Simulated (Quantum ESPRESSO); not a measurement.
**FeO (Wuestite): where do free moments turn?**

The moments of FeO (Wuestite) start in several directions and relax. Which textures last, and at what energy?

Program: Quantum ESPRESSO 7.5. Level of theory: LDA; plane waves with GBRV 1.5 LDA potentials, no spin-orbit coupling. Results are calculated unless marked as measured.

The database entry behind the starting cell differs from later determinations by our own check (inexact against later determinations), so it need not match the best structure at ambient conditions.

## 1. Set-up

The structure is cubic, space group Fm-3m (No. 225). Conventional cell: a = 4.311 Å, b = 4.311 Å, c = 4.311 Å, α = 90.00°, β = 90.00°, γ = 90.00°. Nearest to Fe lie 6 O at 2.16 Å. Nearest to O lie 6 Fe at 2.16 Å. Farther neighbours and most contacts between anions are not listed.

The cell comes from the Crystallography Open Database.

## 2. Start 1: collinear parallel

Contents of pw.in:

```
&CONTROL
  calculation = 'scf'
  prefix = 'pwscf'
  outdir = './tmp'
  pseudo_dir = './pseudo'
  disk_io = 'nowf'
/
&SYSTEM
  ibrav = 0
  nat = 6
  ntyp = 2
  ecutwfc = 34
  ecutrho = 238
  nbnd = 88
  occupations = 'smearing'
  smearing = 'fd'
  degauss = 0.00734986
  noncolin = .true.
  starting_magnetization(1) = 0.25
  angle1(1) = 0
  angle2(1) = 0
  starting_magnetization(2) = 0
/
&ELECTRONS
  conv_thr = 1.2d-08
  electron_maxstep = 150
  mixing_beta = 0.3
/
ATOMIC_SPECIES
Fe     55.8450 fe_lda_v1.5.uspp.F.UPF
O      15.9990 o_lda_v1.2.uspp.F.UPF
CELL_PARAMETERS angstrom
   2.1554000000    4.3108000000    6.4662000000
   2.1554000000   -2.1554000000    0.0000000000
   2.1554000000    2.1554000000    0.0000000000
ATOMIC_POSITIONS crystal
Fe      0.0000000000    0.0000000000    0.0000000000
Fe      0.3333333333    0.6666666667    0.0000000000
Fe      0.6666666667    0.3333333333    0.0000000000
O       0.3333333333    0.1666666667    0.5000000000
O       0.6666666667    0.8333333333    0.5000000000
O       0.0000000000    0.5000000000    0.5000000000
K_POINTS automatic
5 5 5 0 0 0
```

Command:

```console
$ OMP_NUM_THREADS=1 mpirun -n 4 pw.x -nk 4 -in pw.in > pw.out
```

What it wrote:

```text
Program PWSCF v.7.5 starts

     Found identity + (  0.3333 -0.3333 -0.0000) symmetry
     This is a supercell, fractional translations are disabled
     Message from routine setup:
     using ibrav=0 with symmetry is DISCOURAGED, use correct ibrav instead

     K-points division:     npool     =       4
     Subspace diagonalization in iterative solution of the eigenvalue problem:

     bravais-lattice index     =            0
     lattice parameter (alat)  =      15.2402  a.u.
     unit-cell volume          =     405.4446 (a.u.)^3
     number of atoms/cell      =            6
     number of atomic types    =            2
     number of electrons       =        66.00
     number of Kohn-Sham states=           88
     kinetic-energy cutoff     =      34.0000  Ry
     charge density cutoff     =     238.0000  Ry
     scf convergence threshold =      1.2E-08
     mixing beta               =       0.3000
     number of iterations used =            8  plain     mixing
     Exchange-correlation= SLA  PZ   NOGX NOGC
                           (   1   1   0   0   0   0   0)
     Noncollinear calculation without spin-orbit

     celldm(1)=  15.240203  celldm(2)=   0.000000  celldm(3)=   0.000000
     celldm(4)=   0.000000  celldm(5)=   0.000000  celldm(6)=   0.000000

     crystal axes: (cart. coord. in units of alat)
               a(1) = (   0.267261   0.534522   0.801784 )
               a(2) = (   0.267261  -0.267261   0.000000 )
               a(3) = (   0.267261   0.267261   0.000000 )

     reciprocal axes: (cart. coord. in units 2 pi/alat)
               b(1) = ( -0.000000  0.000000  1.247219 )
               b(2) = (  1.870829 -1.870829  0.623610 )
               b(3) = (  1.870829  1.870829 -1.870829 )

     PseudoPot. # 1 for Fe read from file:
     fe_lda_v1.5.uspp.F.UPF
     Pseudo is Ultrasoft + core correction, Zval = 16.0

     PseudoPot. # 2 for O  read from file:
     o_lda_v1.2.uspp.F.UPF
     Pseudo is Ultrasoft + core correction, Zval =  6.0

     atomic species   valence    mass     pseudopotential
     Fe               16.00    55.84500     Fe( 1.00)
     O                 6.00    15.99900     O ( 1.00)

     16 Sym. Ops., with inversion, found

   Cartesian axes

     site n.     atom                  positions (alat units)
         1        Fe     tau(   1) = (   0.0000000   0.0000000   0.0000000  )
         2        Fe     tau(   2) = (   0.2672612  -0.0000000   0.2672612  )
         3        Fe     tau(   3) = (   0.2672612   0.2672612   0.5345225  )
         4        O      tau(   4) = (   0.2672612   0.2672612   0.2672612  )
         5        O      tau(   5) = (   0.5345225   0.2672612   0.5345225  )
         6        O      tau(   6) = (   0.2672612   0.0000000   0.0000000  )

     number of k points=    18  Fermi-Dirac smearing, width (Ry)=  0.0073
                       cart. coord. in units 2pi/alat
        k(    1) = (   0.0000000   0.0000000   0.0000000), wk =   0.0080000
        k(    2) = (   0.3741657   0.3741657  -0.3741657), wk =   0.0640000
        k(    3) = (   0.7483315   0.7483315  -0.7483315), wk =   0.0640000
        k(    4) = (   0.3741657  -0.3741657   0.1247219), wk =   0.0640000
        k(    5) = (   0.7483315   0.0000000  -0.2494438), wk =   0.0640000
        [... 13 further k-points ...]

     Dense  grid:    25105 G-vectors     FFT dimensions: (  75,  30,  30)

     Smooth grid:    10893 G-vectors     FFT dimensions: (  60,  24,  24)

     Check: negative core charge=   -0.000030
     Generating pointlists ...
     new r_m :   0.1102 (alat units)  1.6802 (a.u.) for type    1
     new r_m :   0.1102 (alat units)  1.6802 (a.u.) for type    2

     Initial potential from superposition of free atoms

     starting charge      63.0000, renormalised to      66.0000

 ==============================================================================
     atom number    1 relative position :    0.0000   0.0000   0.0000
     charge :    13.660376  (integrated on a sphere of radius 0.110)
     magnetization :          0.000000    0.000000    3.391260
     magnetization/charge:    0.000000    0.000000    0.248255
     polar coord.: r, theta, phi [deg] :     3.391260    0.000000  360.000000

 ==============================================================================

 ==============================================================================
     atom number    2 relative position :    0.2673  -0.0000   0.2673
     charge :    13.660376  (integrated on a sphere of radius 0.110)
     magnetization :          0.000000    0.000000    3.391260
     magnetization/charge:    0.000000    0.000000    0.248255
     polar coord.: r, theta, phi [deg] :     3.391260    0.000000  360.000000

 ==============================================================================

 ==============================================================================
     atom number    3 relative position :    0.2673   0.2673   0.5345
     charge :    13.660376  (integrated on a sphere of radius 0.110)
     magnetization :          0.000000    0.000000    3.391260
     magnetization/charge:    0.000000    0.000000    0.248255
     polar coord.: r, theta, phi [deg] :     3.391260    0.000000  360.000000

[...]
atom number    5 relative position :    0.5345   0.2673   0.5345
     charge :     5.643418  (integrated on a sphere of radius 0.110)
     magnetization :          0.000000    0.000000    0.080110
     magnetization/charge:    0.000000    0.000000    0.014195
     polar coord.: r, theta, phi [deg] :     0.080110    0.000000  360.000000

 ==============================================================================

 ==============================================================================
     atom number    6 relative position :    0.2673   0.0000   0.0000
     charge :     5.643418  (integrated on a sphere of radius 0.110)
     magnetization :          0.000000    0.000000    0.080110
     magnetization/charge:    0.000000    0.000000    0.014195
     polar coord.: r, theta, phi [deg] :     0.080110    0.000000  360.000000

 ==============================================================================
     Starting wfcs are  102 randomized atomic wfcs

     Self-consistent Calculation

     iteration #  1     ecut=    34.00 Ry     beta= 0.30
     Davidson diagonalization with overlap
     ethr =  1.00E-02,  avg # of iterations =  2.8

     total energy              =    -847.31645636 Ry
     estimated scf accuracy    <       1.68342220 Ry

     total magnetization       =     0.00    -0.00    12.30 Bohr mag/cell
     absolute magnetization    =    12.30 Bohr mag/cell

     iteration #  2     ecut=    34.00 Ry     beta= 0.30
     Davidson diagonalization with overlap
     ethr =  2.55E-03,  avg # of iterations =  2.6

     total energy              =    -847.64070974 Ry
     estimated scf accuracy    <       0.22946061 Ry

     total magnetization       =    -0.00     0.00    11.36 Bohr mag/cell
     absolute magnetization    =    11.36 Bohr mag/cell

     [... further iterations left out ...]

     iteration # 11     ecut=    34.00 Ry     beta= 0.30
     Davidson diagonalization with overlap
     ethr =  1.31E-08,  avg # of iterations =  1.0

     total energy              =    -847.68658623 Ry
     estimated scf accuracy    <       0.00000196 Ry

     total magnetization       =    -0.00     0.00    11.99 Bohr mag/cell
     absolute magnetization    =    12.01 Bohr mag/cell

     iteration # 12     ecut=    34.00 Ry     beta= 0.30
     Davidson diagonalization with overlap
     ethr =  2.97E-09,  avg # of iterations =  1.0

 ==============================================================================
     atom number    1 relative position :    0.0000   0.0000   0.0000
     charge :    13.544907  (integrated on a sphere of radius 0.110)
     magnetization :         -0.000000   -0.000000    3.427044
     magnetization/charge:   -0.000000   -0.000000    0.253014
     polar coord.: r, theta, phi [deg] :     3.427044    0.000000  360.000000

 ==============================================================================

 ==============================================================================
     atom number    2 relative position :    0.2673  -0.0000   0.2673
     charge :    13.544857  (integrated on a sphere of radius 0.110)
     magnetization :         -0.000000   -0.000000    3.427087
     magnetization/charge:   -0.000000   -0.000000    0.253018
     polar coord.: r, theta, phi [deg] :     3.427087    0.000000  360.000000

 ==============================================================================

 ==============================================================================
     atom number    3 relative position :    0.2673   0.2673   0.5345
     charge :    13.544857  (integrated on a sphere of radius 0.110)
     magnetization :         -0.000000   -0.000000    3.427087
     magnetization/charge:   -0.000000   -0.000000    0.253018
     polar coord.: r, theta, phi [deg] :     3.427087    0.000000  360.000000

 ==============================================================================

 ==============================================================================
     atom number    4 relative position :    0.2673   0.2673   0.2673
     charge :     5.796113  (integrated on a sphere of radius 0.110)
     magnetization :         -0.000000    0.000000    0.338555
     magnetization/charge:   -0.000000    0.000000    0.058411
     polar coord.: r, theta, phi [deg] :     0.338555    0.000000  360.000000

 ==============================================================================

 ==============================================================================
     atom number    5 relative position :    0.5345   0.2673   0.5345
     charge :     5.796113  (integrated on a sphere of radius 0.110)
     magnetization :         -0.000000    0.000000    0.338555
     magnetization/charge:   -0.000000    0.000000    0.058411
     polar coord.: r, theta, phi [deg] :     0.338555    0.000000  360.000000

 ==============================================================================

 ==============================================================================
     atom number    6 relative position :    0.2673   0.0000   0.0000
     charge :     5.796111  (integrated on a sphere of radius 0.110)
     magnetization :         -0.000000    0.000000    0.338549
     magnetization/charge:   -0.000000    0.000000    0.058410
     polar coord.: r, theta, phi [deg] :     0.338549    0.000000  360.000000

 ==============================================================================

     End of self-consistent calculation

     [... lines left out ...]
     the Fermi energy is    14.0165 ev

!    total energy              =    -847.68658633 Ry
     estimated scf accuracy    <          8.0E-09 Ry
     smearing contrib. (-TS)   =      -0.01018704 Ry
     internal energy E=F+TS    =    -847.67639929 Ry

     The total energy is F=E-TS. E is the sum of the following terms:
     one-electron contribution =    -410.51726021 Ry
     hartree contribution      =     241.15955045 Ry
     xc contribution           =    -108.23602146 Ry
     ewald contribution        =    -570.08266807 Ry

     total magnetization       =    -0.00    -0.00    11.99 Bohr mag/cell
     absolute magnetization    =    12.01 Bohr mag/cell

     convergence has been achieved in  12 iterations

=------------------------------------------------------------------------------=
   JOB DONE.
=------------------------------------------------------------------------------=
```

Elapsed: 27 s, on 4 MPI ranks of Arm Neoverse V2, shared host; peak memory 0.46 GiB; 1.8 min of CPU time.

Spin moment in the atom's sphere by atom:

```
atom  x (μB)  y (μB)  z (μB)  size
 Fe1    0.00    0.00    3.43  3.43
 Fe2    0.00    0.00    3.43  3.43
 Fe3    0.00    0.00    3.43  3.43
  O4    0.00    0.00    0.34  0.34
  O5    0.00    0.00    0.34  0.34
  O6    0.00    0.00    0.34  0.34
```

Numbers from this step:

* smearing term TS: 0.1386 eV
* magnetization: 0, 0, 11.99 μB
* absolute magnetization: 12.01 μB
* final state: ferromagnetic

## 3. Start 2: 120 degrees, other chirality

Contents of pw.in:

```
&CONTROL
  calculation = 'scf'
  prefix = 'pwscf'
  outdir = './tmp'
  pseudo_dir = './pseudo'
  disk_io = 'nowf'
/
&SYSTEM
  ibrav = 0
  nat = 6
  ntyp = 4
  ecutwfc = 34
  ecutrho = 238
  nbnd = 88
  occupations = 'smearing'
  smearing = 'fd'
  degauss = 0.00734986
  noncolin = .true.
  starting_magnetization(1) = 0.25
  angle1(1) = 90
  angle2(1) = -0
  starting_magnetization(2) = 0.25
  angle1(2) = 90
  angle2(2) = -120
  starting_magnetization(3) = 0.25
  angle1(3) = 90
  angle2(3) = 120
  starting_magnetization(4) = 0
/
&ELECTRONS
  conv_thr = 1.2d-08
  electron_maxstep = 150
  mixing_beta = 0.3
/
ATOMIC_SPECIES
Fe1    55.8450 fe_lda_v1.5.uspp.F.UPF
Fe2    55.8450 fe_lda_v1.5.uspp.F.UPF
Fe3    55.8450 fe_lda_v1.5.uspp.F.UPF
O      15.9990 o_lda_v1.2.uspp.F.UPF
CELL_PARAMETERS angstrom
   2.1554000000    4.3108000000    6.4662000000
   2.1554000000   -2.1554000000    0.0000000000
   2.1554000000    2.1554000000    0.0000000000
ATOMIC_POSITIONS crystal
Fe1     0.0000000000    0.0000000000    0.0000000000
Fe2     0.3333333333    0.6666666667    0.0000000000
Fe3     0.6666666667    0.3333333333    0.0000000000
O       0.3333333333    0.1666666667    0.5000000000
O       0.6666666667    0.8333333333    0.5000000000
O       0.0000000000    0.5000000000    0.5000000000
K_POINTS automatic
5 5 5 0 0 0
```

What it wrote:

```text
     [... lines left out ...]
Program PWSCF v.7.5 starts
     [... lines left out ...]
     number of atoms/cell      =            6
     [... lines left out ...]
     number of electrons       =        66.00
     number of Kohn-Sham states=           88
     kinetic-energy cutoff     =      34.0000  Ry
     charge density cutoff     =     238.0000  Ry
     scf convergence threshold =      1.2E-08
     [... lines left out ...]
     Noncollinear calculation without spin-orbit
     [... lines left out ...]
      2 Sym. Ops. (no inversion) found
     [... lines left out ...]
     number of k points=    75  Fermi-Dirac smearing, width (Ry)=  0.0073
     [... lines left out ...]
     iteration # 13     ecut=    34.00 Ry     beta= 0.30
     [... lines left out ...]
     atom number    1 relative position :    0.0000   0.0000   0.0000
     [... lines left out ...]
     magnetization :          3.321043   -0.000154    0.000000
     [... lines left out ...]
     atom number    2 relative position :    0.2673  -0.0000   0.2673
     [... lines left out ...]
     magnetization :         -1.660552   -2.876071    0.000000
     [... lines left out ...]
     atom number    3 relative position :    0.2673   0.2673   0.5345
     [... lines left out ...]
     magnetization :         -1.660709    2.876016   -0.000000
     [... lines left out ...]
     atom number    4 relative position :    0.2673   0.2673   0.2673
     [... lines left out ...]
     magnetization :         -0.081217   -0.140665   -0.000000
     [... lines left out ...]
     atom number    5 relative position :    0.5345   0.2673   0.5345
     [... lines left out ...]
     magnetization :         -0.081224    0.140655    0.000000
     [... lines left out ...]
     atom number    6 relative position :    0.2673   0.0000   0.0000
     [... lines left out ...]
     magnetization :          0.162421   -0.000010    0.000000
     [... lines left out ...]
     the Fermi energy is    14.0949 ev
!    total energy              =    -847.66129212 Ry
     estimated scf accuracy    <          4.9E-09 Ry
     smearing contrib. (-TS)   =      -0.01693543 Ry
     [... lines left out ...]
     total magnetization       =    -0.00    -0.00    -0.00 Bohr mag/cell
     absolute magnetization    =    11.18 Bohr mag/cell
     convergence has been achieved in  13 iterations
```

Wall time 1.8 min (4 MPI ranks); peak memory 0.69 GiB.

Spin moment in the atom's sphere by atom:

| atom | x (μB) | y (μB) | z (μB) | size |
| --- | --- | --- | --- | --- |
| Fe1 | 3.32 | 0.00 | 0.00 | 3.32 |
| Fe2 | -1.66 | -2.88 | 0.00 | 3.32 |
| Fe3 | -1.66 | 2.88 | 0.00 | 3.32 |
| O4 | -0.08 | -0.14 | 0.00 | 0.16 |
| O5 | -0.08 | 0.14 | 0.00 | 0.16 |
| O6 | 0.16 | 0.00 | 0.00 | 0.16 |

Numbers from this step:

```
smearing term TS       : 0.2304 eV
magnetization          : 0, 0, 0 μB
absolute magnetization : 11.18 μB
final state            : non-collinear
```

## 4. Start 3: 120 degrees in the xy plane

Changes to pw.in since step 3:

```diff
@@ -20,9 +20,9 @@
   angle1(1) = 90
-  angle2(1) = -0
+  angle2(1) = 0
   starting_magnetization(2) = 0.25
   angle1(2) = 90
-  angle2(2) = -120
+  angle2(2) = 120
   starting_magnetization(3) = 0.25
   angle1(3) = 90
-  angle2(3) = 120
+  angle2(3) = -120
   starting_magnetization(4) = 0
```

What it wrote:

```text
     [... lines left out ...]
Program PWSCF v.7.5 starts
     [... lines left out ...]
     number of atoms/cell      =            6
     [... lines left out ...]
     number of electrons       =        66.00
     number of Kohn-Sham states=           88
     kinetic-energy cutoff     =      34.0000  Ry
     charge density cutoff     =     238.0000  Ry
     scf convergence threshold =      1.2E-08
     [... lines left out ...]
     Noncollinear calculation without spin-orbit
     [... lines left out ...]
      2 Sym. Ops. (no inversion) found
     [... lines left out ...]
     number of k points=    75  Fermi-Dirac smearing, width (Ry)=  0.0073
     [... lines left out ...]
     iteration # 13     ecut=    34.00 Ry     beta= 0.30
     [... lines left out ...]
     atom number    1 relative position :    0.0000   0.0000   0.0000
     [... lines left out ...]
     magnetization :          3.321062   -0.000132    0.000000
     [... lines left out ...]
     atom number    2 relative position :    0.2673  -0.0000   0.2673
     [... lines left out ...]
     magnetization :         -1.660373    2.876154    0.000000
     [... lines left out ...]
     atom number    3 relative position :    0.2673   0.2673   0.5345
     [... lines left out ...]
     magnetization :         -1.660291   -2.876256    0.000000
     [... lines left out ...]
     atom number    4 relative position :    0.2673   0.2673   0.2673
     [... lines left out ...]
     magnetization :         -0.081195    0.140654    0.000000
     [... lines left out ...]
     atom number    5 relative position :    0.5345   0.2673   0.5345
     [... lines left out ...]
     magnetization :         -0.081189   -0.140662   -0.000000
     [... lines left out ...]
     atom number    6 relative position :    0.2673   0.0000   0.0000
     [... lines left out ...]
     magnetization :          0.162420   -0.000009   -0.000000
     [... lines left out ...]
     the Fermi energy is    14.0949 ev
!    total energy              =    -847.66129212 Ry
     estimated scf accuracy    <          7.1E-09 Ry
     smearing contrib. (-TS)   =      -0.01693542 Ry
     [... lines left out ...]
     total magnetization       =     0.00    -0.00    -0.00 Bohr mag/cell
     absolute magnetization    =    11.18 Bohr mag/cell
     convergence has been achieved in  13 iterations
```

It took 1.7 min on 4 MPI ranks; peak memory 0.69 GiB; 7 min of CPU time.

(Part 1 of 2 ends here.)

[Logs and program files are shortened in this print: banners, set-up blocks, solver, clock and traceback lines can be left out without a mark of their own.]

[Logs are printed without paths, hosts, clocks, repeated set-up lines and the standing remarks that a program may print on its own settings, such as how far it seeks lower states.]

[Hosts, paths, dates, database ids (printed as entryN), source tags and the programs' standing remarks are cut or masked in the printed files.]

[Where a cell is said to come from a database of computed structures, the database is the Materials Project.]
